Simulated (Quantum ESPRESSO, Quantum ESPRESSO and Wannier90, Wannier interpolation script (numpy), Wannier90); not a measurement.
# Spin Hall response of 1T WSe2 monolayer

How well does 1T WSe2 monolayer turn a charge current into a spin current?

Main program and level: Quantum ESPRESSO and Wannier90; PBE, plane waves, spinors with spin–orbit coupling; Wannier interpolation.

### Step 1. The structure

The cell holds 3 atoms: 1 W and 2 Se. Cell: a = 3.869 Å, b = 3.869 Å, c = 16.250 Å, α = 90.0°, β = 90.0°, γ = 120.0°. own sheet built from covalent radii, 13 A of vacuum; start for a relaxation. Vacuum lies along c.

 

### Step 2. Coarse relaxation

The built sheet is only a guess, so atoms and in-plane cell are relaxed first, cheaply: no spin–orbit coupling and a coarse mesh. The height of the cell is held.

Contents of relax.in:

```
&control
  calculation = 'vc-relax', prefix = 'w', outdir = './tmp', pseudo_dir = './pseudo', forc_conv_thr = 2e-03, etot_conv_thr = 1e-5, nstep = 45
/
&system
  ibrav = 0, nat = 3, ntyp = 2
  ecutwfc = 77
  occupations = 'smearing', smearing = 'fd', degauss = 0.003675
/
&electrons
  conv_thr = 1e-09, mixing_beta = 0.4, electron_maxstep = 100
/
&ions
/
&cell
  cell_dofree = '2Dxy', press_conv_thr = 2.0
/
CELL_PARAMETERS angstrom
 3.8690400000 0.0000000000 0.0000000000
 -1.9345200000 3.3506870000 0.0000000000
 0.0000000000 0.0000000000 16.2500000000
ATOMIC_SPECIES
 W 1.0 W.upf
 Se 1.0 Se.upf
ATOMIC_POSITIONS crystal
 W 0.0000000000 0.0000000000 0.5000000000
 Se 0.3333333300 0.6666666700 0.6001331500
 Se 0.6666666700 0.3333333300 0.3998668500
K_POINTS automatic
 5 5 1 0 0 0
```

Command:

```sh
OMP_NUM_THREADS=1 mpirun -n 4 pw.x -nk 4 -in relax.in > relax.out
```

Log:

```text
[excerpt: banner, timings and solver notes left out]
Program PWSCF v.7.5 starts
     bravais-lattice index     =            0
     lattice parameter (alat)  =       7.3114  a.u.
     unit-cell volume          =    1421.6315 (a.u.)^3
     number of atoms/cell      =            3
     number of atomic types    =            2
     number of electrons       =        46.00
     number of Kohn-Sham states=           28
[...]
Called by electrons:
     Called by c_bands:
     Called by *egterg:
     Called by h_psi:
                                        0.00s GPU  (    1281 calls)
     General routines
     Parallel routines
=------------------------------------------------------------------------------=
   JOB DONE.
=------------------------------------------------------------------------------=
=------------------------------------------------------------------------------=
   JOB DONE.
=------------------------------------------------------------------------------=
[key lines of the parts left out:]
!    total energy              =    -636.71198066 Ry
the Fermi energy is     2.6634 ev
convergence has been achieved in  13 iterations
```

It took 3.9 min on 4 MPI ranks of Arm Neoverse V2, shared host.

Over 14 geometries the lattice constant goes from 3.869 to 3.310 Å and the thickness between the outer atoms from 3.25 to 3.41 Å; the total force ends at 0.005 eV/Å.

### Step 3. Relaxation

A finer mesh and a tighter force limit finish the relaxation; a new start also renews the basis for the changed cell.

Contents of relax.in:

```
&control
  calculation = 'vc-relax', prefix = 'w', outdir = './tmp', pseudo_dir = './pseudo', forc_conv_thr = 4e-04, etot_conv_thr = 1e-5, nstep = 45
/
&system
  ibrav = 0, nat = 3, ntyp = 2
  ecutwfc = 77
  occupations = 'smearing', smearing = 'fd', degauss = 0.003675
/
&electrons
  conv_thr = 1e-09, mixing_beta = 0.4, electron_maxstep = 100
/
&ions
/
&cell
  cell_dofree = '2Dxy', press_conv_thr = 0.5
/
CELL_PARAMETERS angstrom
 3.3099274732 0.0000000000 0.0000000000
 -1.6549637366 2.8664812765 0.0000000000
 0.0000000000 0.0000000000 16.2500000000
ATOMIC_SPECIES
 W 1.0 W.upf
 Se 1.0 Se.upf
ATOMIC_POSITIONS crystal
 W -0.0000000000 0.0000000000 0.5000000000
 Se 0.3333333333 0.6666666667 0.6050717392
 Se 0.6666666667 0.3333333333 0.3949282608
K_POINTS automatic
 8 8 1 0 0 0
```

Log:

```text
[excerpt: banner, timings and solver notes left out]
[banner, memory and clock lines left out]
     bravais-lattice index     =            0
     lattice parameter (alat)  =       6.2549  a.u.
     unit-cell volume          =    1040.4412 (a.u.)^3
     number of atoms/cell      =            3
     number of atomic types    =            2
     number of electrons       =        46.00
     number of Kohn-Sham states=           28
[...]
total   stress  (Ry/bohr**3)                   (kbar)     P=       -1.97
  -0.00000888  -0.00000000   0.00000000           -1.31       -0.00        0.00
   0.00000000  -0.00000888   0.00000000            0.00       -1.31        0.00
   0.00000000   0.00000000  -0.00002241            0.00        0.00       -3.30
     XML data file, charge density, pseudopotentials, collected wavefunctions
                                        0.00s GPU  (    1023 calls)
                                        0.00s GPU  (    1023 calls)
[key lines of the parts left out:]
!    total energy              =    -636.71282234 Ry
the Fermi energy is     2.9817 ev
convergence has been achieved in  13 iterations
```

The job ended after 1.9 min (4 MPI ranks; 7.8 min of CPU time).

Over 8 geometries the lattice constant goes from 3.310 to 3.279 Å and the thickness between the outer atoms from 3.41 to 3.47 Å; the total force ends at 0.014 eV/Å.

### Step 4. SCF on spinors

A spin Hall current needs spin–orbit coupling here, so the states are spinors from the start. The run fixes the density and the energy scale for the windows of the Wannier step.

Contents of scf.in:

```
&control
  calculation = 'scf', prefix = 'w', outdir = './tmp', pseudo_dir = './pseudo'
/
&system
  ibrav = 0, nat = 3, ntyp = 2
  ecutwfc = 73
  occupations = 'smearing', smearing = 'fd', degauss = 0.003675
  nbnd = 59
  noncolin = .true., lspinorb = .true.
/
&electrons
  conv_thr = 1e-09, mixing_beta = 0.7, mixing_mode = 'plain', electron_maxstep = 100
/
CELL_PARAMETERS angstrom
 3.27871242 0.00000000 0.00000000
 -1.63935621 2.83944825 0.00000000
 0.00000000 0.00000000 16.25000000
ATOMIC_SPECIES
 W 1.0 W.upf
 Se 1.0 Se.upf
ATOMIC_POSITIONS crystal
 W 0.00000000 -0.00000000 0.50000000
 Se 0.33333333 0.66666667 0.60665798
 Se 0.66666667 0.33333333 0.39334202
K_POINTS automatic
 9 9 1 0 0 0
```

Command:

```sh
OMP_NUM_THREADS=1 mpirun -n 4 pw.x -nk 4 -in scf.in > scf.out
```

Log:

```text
[excerpt: banner, timings and solver notes left out]
[banner, memory and clock lines left out]
     bravais-lattice index     =            0
     lattice parameter (alat)  =       6.1959  a.u.
     unit-cell volume          =    1020.9095 (a.u.)^3
     number of atoms/cell      =            3
     number of atomic types    =            2
     number of electrons       =        46.00
     number of Kohn-Sham states=           59
     kinetic-energy cutoff     =      73.0000  Ry
     charge density cutoff     =     292.0000  Ry
     scf convergence threshold =      1.0E-09
     mixing beta               =       0.7000
     number of iterations used =            8  plain     mixing
     Exchange-correlation= PBE
                           (   1   4   3   4   0   0   0)
     Non magnetic calculation with spin-orbit
     celldm(1)=   6.195869  celldm(2)=   0.000000  celldm(3)=   0.000000
     celldm(4)=   0.000000  celldm(5)=   0.000000  celldm(6)=   0.000000
     crystal axes: (cart. coord. in units of alat)
               a(1) = (   1.000000   0.000000   0.000000 )
               a(2) = (  -0.500000   0.866025   0.000000 )
               a(3) = (   0.000000   0.000000   4.956214 )
     reciprocal axes: (cart. coord. in units 2 pi/alat)
               b(1) = (  1.000000  0.577350 -0.000000 )
               b(2) = (  0.000000  1.154701  0.000000 )
               b(3) = (  0.000000 -0.000000  0.201767 )
     PseudoPot. # 1 for W  read from file:
     ./pseudo/W.upf
     Pseudo is Norm-conserving + core correction, Zval = 14.0
     Generated using ONCVPSP code by D. R. Hamann
     PseudoPot. # 2 for Se read from file:
     ./pseudo/Se.upf
     Pseudo is Norm-conserving + core correction, Zval = 16.0
     Generated using ONCVPSP code by D. R. Hamann
     atomic species   valence    mass     pseudopotential
     W                14.00     1.00000     W ( 1.00)
     Se               16.00     1.00000     Se( 1.00)
     12 Sym. Ops., with inversion, found
   Cartesian axes
     site n.     atom                  positions (alat units)
         1        W      tau(   1) = (   0.0000000   0.0000000   2.4781069  )
         2        Se     tau(   2) = (  -0.0000000   0.5773503   3.0067267  )
         3        Se     tau(   3) = (   0.5000000   0.2886751   1.9494872  )
     number of k points=    12  Fermi-Dirac smearing, width (Ry)=  0.0037
                       cart. coord. in units 2pi/alat
        k(    1) = (   0.0000000   0.0000000   0.0000000), wk =   0.0123457
[... cut ...]
   -45.9156 -45.9156 -45.0616 -45.0616 -45.0605 -45.0605 -45.0385 -45.0385
   -45.0354 -45.0354 -45.0188 -45.0188 -45.0176 -45.0176 -43.0794 -43.0794
   -33.4294 -33.4294 -33.2675 -33.2675 -10.5742 -10.5742 -10.1170 -10.1170
    -4.1288  -4.1288  -2.6252  -2.6252  -1.7608  -1.7608  -0.9595  -0.9595
    -0.2859  -0.2859   0.0373   0.0373   1.9314   1.9314   4.3485   4.3485
     4.8782   4.8782   5.8584   5.8584   6.6066   6.6066   7.7676   7.7676
     8.2601   8.2601  10.1673
          k = 0.2222 0.3849 0.0000 ( 10748 PWs)   bands (ev):
   -71.6425 -71.6425 -45.9489 -45.9489 -45.9485 -45.9485 -45.9162 -45.9162
   -45.9160 -45.9160 -45.0617 -45.0617 -45.0608 -45.0608 -45.0380 -45.0380
   -45.0356 -45.0356 -45.0189 -45.0189 -45.0180 -45.0180 -43.0739 -43.0739
   -33.3949 -33.3949 -33.2759 -33.2759 -10.6930 -10.6930 -10.5674 -10.5674
    -2.9029  -2.9029  -2.5335  -2.5335  -1.5994  -1.5994  -1.2246  -1.2246
    -0.8757  -0.8757   0.0389   0.0389   2.7108   2.7108   2.9940   2.9940
     4.8747   4.8747   5.0276   5.0276   6.8657   6.8657   8.7017   8.7017
     9.0910   9.0910   9.4835
          k = 0.2222 0.5132 0.0000 ( 10738 PWs)   bands (ev):
   -71.6407 -71.6407 -45.9488 -45.9488 -45.9483 -45.9483 -45.9162 -45.9162
   -45.9158 -45.9158 -45.0615 -45.0615 -45.0605 -45.0605 -45.0385 -45.0385
   -45.0356 -45.0356 -45.0187 -45.0187 -45.0178 -45.0178 -43.0809 -43.0809
   -33.4213 -33.4213 -33.2843 -33.2843 -10.3919 -10.3919 -10.1816 -10.1816
    -3.5203  -3.5203  -2.6093  -2.6093  -1.6431  -1.6431  -1.3331  -1.3331
    -1.1428  -1.1428  -0.4414  -0.4414   2.6182   2.6182   3.6626   3.6626
     4.7076   4.7076   5.4317   5.4317   6.8522   6.8522   8.1806   8.1806
     9.1462   9.1462  10.1245
          k = 0.3333 0.5774 0.0000 ( 10740 PWs)   bands (ev):
   -71.6401 -71.6401 -45.9488 -45.9488 -45.9484 -45.9484 -45.9160 -45.9160
   -45.9159 -45.9159 -45.0615 -45.0615 -45.0605 -45.0605 -45.0386 -45.0386
   -45.0356 -45.0356 -45.0185 -45.0185 -45.0179 -45.0179 -43.0833 -43.0833
   -33.4241 -33.4241 -33.2938 -33.2938 -10.2000 -10.2000 -10.1318 -10.1318
    -2.9855  -2.9855  -2.6655  -2.6655  -2.6391  -2.6391  -1.1513  -1.1513
    -1.0100  -1.0100  -0.9676  -0.9676   3.2515   3.2515   3.4542   3.4542
     4.0617   4.0617   6.2518   6.2518   6.2797   6.2797   7.7464   7.7464
    10.1637  10.1637  10.8669
     the Fermi energy is     2.9530 ev
!    total energy              =    -636.91625020 Ry
     estimated scf accuracy    <          8.1E-11 Ry
     smearing contrib. (-TS)   =      -0.00047595 Ry
     internal energy E=F+TS    =    -636.91577425 Ry
     The total energy is F=E-TS. E is the sum of the following terms:
     one-electron contribution =   -2131.61016750 Ry
     hartree contribution      =    1062.54833535 Ry
     xc contribution           =    -130.06660319 Ry
     ewald contribution        =     562.21266109 Ry
     convergence has been achieved in   9 iterations
     XML data file, charge density, pseudopotentials, collected wavefunctions
                                        0.00s GPU  (     179 calls)
                                        0.00s GPU  (     179 calls)
```

The job ended after 71 s (4 MPI ranks).

Numbers from this step:

```yaml
fermi_energy: 2.953 eV
```

The run, held to time reversal, converged; its Fermi energy lies at 2.95 eV on this program's zero.

### Step 5. States along a path

A path that lies mostly off the mesh serves as the test of the interpolation.

Contents of bands.in:

```
&control
  calculation = 'bands', prefix = 'w', outdir = './tmp', pseudo_dir = './pseudo', verbosity = 'low'
/
&system
  ibrav = 0, nat = 3, ntyp = 2
  ecutwfc = 73
  occupations = 'smearing', smearing = 'fd', degauss = 0.003675
  nbnd = 59
  noncolin = .true., lspinorb = .true.
/
&electrons
  conv_thr = 1e-09, mixing_beta = 0.7, mixing_mode = 'plain', electron_maxstep = 100, diago_full_acc = .true.
/
CELL_PARAMETERS angstrom
 3.27871242 0.00000000 0.00000000
 -1.63935621 2.83944825 0.00000000
 0.00000000 0.00000000 16.25000000
ATOMIC_SPECIES
 W 1.0 W.upf
 Se 1.0 Se.upf
ATOMIC_POSITIONS crystal
 W 0.00000000 -0.00000000 0.50000000
 Se 0.33333333 0.66666667 0.60665798
 Se 0.66666667 0.33333333 0.39334202
K_POINTS crystal_b
4
 0.00000000 0.00000000 0.00000000 10
 0.50000000 -0.00000000 0.00000000 10
 0.33333333 0.33333333 0.00000000 10
 0.00000000 0.00000000 0.00000000 10
```

Command:

```sh
OMP_NUM_THREADS=1 mpirun -n 4 pw.x -nk 4 -in bands.in > bands.out
```

Log:

```text
[excerpt: banner, timings and solver notes left out]
[banner, memory and clock lines left out]
     bravais-lattice index     =            0
     lattice parameter (alat)  =       6.1959  a.u.
     unit-cell volume          =    1020.9095 (a.u.)^3
     number of atoms/cell      =            3
     number of atomic types    =            2
     number of electrons       =        46.00
     number of Kohn-Sham states=           59
     kinetic-energy cutoff     =      73.0000  Ry
     charge density cutoff     =     292.0000  Ry
     Exchange-correlation= PBE
[...]
-45.9159 -45.9159 -45.0647 -45.0647 -45.0632 -45.0632 -45.0355 -45.0355
   -45.0350 -45.0350 -45.0194 -45.0194 -45.0187 -45.0187 -43.0366 -43.0366
   -33.2721 -33.2721 -33.2101 -33.2101 -12.4751 -12.4751 -11.4231 -11.4231
    -3.9921  -3.9921  -0.3798  -0.3798  -0.3431  -0.3431  -0.2313  -0.2313
     1.5885   1.5885   2.4161   2.4161   2.4455   2.4455   3.0780   3.0780
     3.4667   3.4667   6.2764   6.2764   6.4983   6.4983   6.5091   6.5091
     7.0726   7.0726   7.8705
     XML data file, pseudopotentials, collected wavefunctions
                                        0.00s GPU  (     444 calls)
                                        0.00s GPU  (     444 calls)
```

Elapsed: 2.7 min, on 4 MPI ranks.

### Step 6. Non-self-consistent run

This interface needs every point of a uniform mesh, without symmetry, and many empty states for the outer window.

Contents of nscf.in:

```
&control
  calculation = 'nscf', prefix = 'w', outdir = './tmp', pseudo_dir = './pseudo', verbosity = 'low'
/
&system
  ibrav = 0, nat = 3, ntyp = 2
  ecutwfc = 73
  occupations = 'smearing', smearing = 'fd', degauss = 0.003675
  nbnd = 122
  noncolin = .true., lspinorb = .true.
  nosym = .true., noinv = .true.
/
&electrons
  conv_thr = 1e-09, mixing_beta = 0.7, mixing_mode = 'plain', electron_maxstep = 100, diago_full_acc = .true.
/
CELL_PARAMETERS angstrom
 3.27871242 0.00000000 0.00000000
 -1.63935621 2.83944825 0.00000000
 0.00000000 0.00000000 16.25000000
ATOMIC_SPECIES
 W 1.0 W.upf
 Se 1.0 Se.upf
ATOMIC_POSITIONS crystal
 W 0.00000000 -0.00000000 0.50000000
 Se 0.33333333 0.66666667 0.60665798
 Se 0.66666667 0.33333333 0.39334202
K_POINTS crystal
25
 0.0000000000 0.0000000000 0.0000000000 0.04000000
 0.0000000000 0.2000000000 0.0000000000 0.04000000
 0.0000000000 0.4000000000 0.0000000000 0.04000000
 ... (the rest of the uniform mesh)
```

Command:

```sh
OMP_NUM_THREADS=1 mpirun -n 4 pw.x -nk 4 -in nscf.in > nscf.out
```

Log:

```text
[excerpt: banner, timings and solver notes left out]
[banner, memory and clock lines left out]
     bravais-lattice index     =            0
     lattice parameter (alat)  =       6.1959  a.u.
     unit-cell volume          =    1020.9095 (a.u.)^3
     number of atoms/cell      =            3
     number of atomic types    =            2
     number of electrons       =        46.00
     number of Kohn-Sham states=          122
     kinetic-energy cutoff     =      73.0000  Ry
     charge density cutoff     =     292.0000  Ry
[...]
17.6273  17.6273  17.8527  17.8527  17.9792  17.9792  18.5382  18.5382
    19.5314  19.5314  20.2506  20.2506  20.3384  20.3384  20.7983  20.7983
    21.5354  21.5354  22.1193  22.1193  22.2002  22.2002  22.9040  22.9040
    22.9901  22.9901  23.3429  23.3429  23.4063  23.4063  24.6070  24.6070
    24.6475  24.6475
     the Fermi energy is     2.7464 ev
     (compare with:     2.9530 eV, computed in scf)
     XML data file, pseudopotentials, collected wavefunctions
                                        0.00s GPU  (     464 calls)
                                        0.00s GPU  (     464 calls)
```

It took 7.8 min on 4 MPI ranks.

### Step 7. Overlaps, projections and spin matrices

Overlaps between neighbouring points give spreads and the position operator; the spin matrices serve the spin current.

Contents of pw2wan.in:

```
&inputpp
  outdir = './tmp', prefix = 'w', seedname = 'w'
  write_mmn = .true., write_amn = .true., write_spn = .true., spn_formatted = .true.
/
```

Command:

```sh
OMP_NUM_THREADS=1 mpirun -n 4 pw2wannier90.x -in pw2wan.in > pw2wannier90.out
```

Log:

```text
[excerpt: banner, timings and solver notes left out]
[banner, memory and clock lines left out]
     Reading nscf_save data
     ./tmp/w.save/
     IMPORTANT: XC functional enforced from input :
     Exchange-correlation= PBE
                           (   1   4   3   4   0   0   0)
     Any further DFT definition will be discarded
     Please, verify this is what you really want
     Reading collected, re-writing distributed wavefunctions
      Spin CASE ( non-collinear )
  Wannier mode is: standalone
  -----------------
  *** Reading nnkp
  -----------------
[...]
0.000000    0.000000    2.478107  2  1  1    1.000000
[... cut ...]
  *** Compute  A projections
  Number of local k points =       25
  AMN calculated
  ---------------
  *** Compute  M
  ---------------
  Number of local k points =       25
  MMN calculated
  ------------------
  *** Compute  Spin
  ------------------
  Number of local k points =       25
  SPIN calculated
  *** Orbital terms are not computed
  *** SHC terms are not computed
  ----------------
  *** Write bands
  ----------------
  *** Plot info is not printed
  *** Parity info is not printed
  ------------
  *** Stop pp
  ------------
     Internal routines:
     Internal routines:
```

It took 40 s on 4 MPI ranks; 2.7 min of CPU time.

[end of part 1 of 3]

[Logs and program files are shortened in this print: banners, set-up blocks, solver, clock and traceback lines can be left out without a mark of their own.]

[Logs are printed without paths, hosts, clocks, repeated set-up lines and the standing remarks that a program may print on its own settings, such as how far it seeks lower states.]

[Hosts, paths, dates, database ids (printed as entryN), source tags and the programs' standing remarks are cut or masked in the printed files.]

[Where a cell is said to come from a database of computed structures, the database is the Materials Project.]

[Lattice constants of own cells that a recipe calls measured were typed without a cited source.]
